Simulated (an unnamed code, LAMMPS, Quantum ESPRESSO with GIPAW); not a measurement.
# What 17O NMR sees in a model phosphate glass

The model is a phosphate glass of 36 atoms, P8Zn4O24, relaxed by DFT.

```
atom      surroundings    further  mean bond (Å)  bridge angle (°)
 O13    bridging P-O-P          -          1.612               141
 O14    bridging P-O-P          -          1.598               152
 O15  non-bridging P-O  near 1 Zn          1.494                 -
 O16    bridging P-O-P          -          1.608               142
 O17  non-bridging P-O  near 1 Zn          1.501                 -
 O18  non-bridging P-O  near 1 Zn          1.537                 -
 O19  non-bridging P-O  near 1 Zn          1.476                 -
 O20  non-bridging P-O  near 1 Zn          1.540                 -
 O21  non-bridging P-O  near 1 Zn          1.485                 -
 O22  non-bridging P-O  near 2 Zn          1.589                 -
 O23  non-bridging P-O  near 1 Zn          1.501                 -
 O24  non-bridging P-O  near 1 Zn          1.478                 -
 O25  non-bridging P-O  near 1 Zn          1.502                 -
 O26  non-bridging P-O  near 1 Zn          1.492                 -
 O27  non-bridging P-O  near 1 Zn          1.513                 -
 O28  non-bridging P-O  near 1 Zn          1.517                 -
 O29    bridging P-O-P          -          1.604               147
 O30  non-bridging P-O  near 1 Zn          1.496                 -
 O31    bridging P-O-P          -          1.626               130
 O32  non-bridging P-O  near 1 Zn          1.502                 -
 O33    bridging P-O-P          -          1.619               135
 O34    bridging P-O-P          -          1.612               146
 O35  non-bridging P-O  near 1 Zn          1.492                 -
 O36    bridging P-O-P          -          1.619               136
```

**Question.** What NMR parameters does DFT with PBE give for these sites (GIPAW shieldings, PAW field gradients)?

Reference lines, from the same functional and files: 17O: δ = (263.5 − σ) / 1.182, zero at liquid water, fitted to 7 measured sites in Al2O3, Li2SO4·H2O, MgO, Na2Si2O5 and SiO2, with a scatter of 5.0 ppm (standard error over the points kept). Those crystals were relaxed in atoms and cell by the unnamed code on the PAW set used for this model (soft_1). The σ that goes into the line is σ_iso plus the shape term of a spherical sample, 7.9 ppm here. Of the shifts, some of 17O (fitted from -8 to 109 ppm) lie beyond the fitted range, where the error can exceed the scatter.

σ_iso holds no macroscopic shape term. C_Q is for 17O.

| atom | σ_iso (ppm) | span (ppm) | δ_iso (ppm) | C_Q (MHz) | η_Q |
| --- | --- | --- | --- | --- | --- |
| O13 | 127.7 | 114.1 | 108.2 | -9.34 | 0.31 |
| O14 | 139.7 | 116.6 | 98.0 | -10.30 | 0.24 |
| O15 | 170.0 | 94.8 | 72.4 | -6.94 | 0.26 |
| O16 | 127.2 | 108.0 | 108.6 | -9.51 | 0.22 |
| O17 | 166.0 | 108.8 | 75.8 | -6.23 | 0.57 |
| O18 | 174.6 | 88.4 | 68.5 | -6.55 | 0.59 |
| O19 | 171.3 | 76.0 | 71.3 | -6.62 | 0.10 |
| O20 | 161.3 | 87.8 | 79.7 | -6.17 | 0.76 |
| O21 | 161.2 | 81.2 | 79.9 | -6.84 | 0.20 |
| O22 | 179.8 | 96.1 | 64.1 | 6.55 | 0.80 |
| O23 | 168.3 | 77.2 | 73.8 | -6.38 | 0.31 |
| O24 | 128.5 | 82.3 | 107.6 | -5.91 | 0.27 |
| O25 | 168.7 | 102.4 | 73.5 | -6.69 | 0.14 |
| O26 | 150.4 | 72.8 | 89.0 | -6.39 | 0.27 |
| O27 | 168.5 | 94.5 | 73.7 | -6.27 | 0.34 |
| O28 | 159.0 | 76.3 | 81.7 | -6.97 | 0.34 |
| O29 | 130.3 | 98.1 | 106.0 | -9.67 | 0.17 |
| O30 | 174.1 | 90.1 | 68.9 | -6.70 | 0.30 |
| O31 | 119.4 | 104.0 | 115.2 | -9.07 | 0.44 |
| O32 | 181.5 | 82.1 | 62.7 | -6.78 | 0.15 |
| O33 | 120.1 | 112.6 | 114.7 | -8.86 | 0.28 |
| O34 | 134.5 | 128.2 | 102.4 | -9.74 | 0.26 |
| O35 | 160.8 | 102.9 | 80.2 | -6.64 | 0.11 |
| O36 | 120.2 | 108.3 | 114.6 | -8.94 | 0.33 |

Non-bridging oxygens have smaller couplings than bridging ones (mean P_Q 6.7 against 9.6 MHz), as their bonds to the modifiers are more ionic. A cell this small, quenched at 10 K/ps, samples local units but gives no reliable shares of them. In tests on four oxide crystals this set-up gave field gradients 4 to 9 % above those of a second PAW code at oxygen, and 6 % below at Al in corundum. The k mesh (2×2×2, shifted) is coarse and was not converged for this cell. The reference line of 17O has a scatter of 5.0 ppm.

Measured cost of this study's runs, whether or not they are used above (PBE, ZnP2O6, 36 atoms, k-mesh 2×2×2), on shared hosts:

| program | run | cutoff | hardware | wall time |
| --- | --- | --- | --- | --- |
| unnamed code | SCF and fields at the nuclei | 420 eV | 4 threads of Arm Neoverse V1 | 23 s |

Each time is that of one step. Some steps read the files of earlier runs, which need not all be listed here.

[Logs are printed without paths, hosts, clocks, repeated set-up lines and the standing remarks that a program may print on its own settings, such as how far it seeks lower states.]

[Hosts, paths, dates, database ids (printed as entryN), source tags and the programs' standing remarks are cut or masked in the printed files.]

[Where a shifted k mesh is named, it is that of the shielding runs; field gradients and relaxations by the unnamed code can have run on the unshifted mesh.]

[This study's Quantum ESPRESSO runs used a patched development version (8.0dev).]
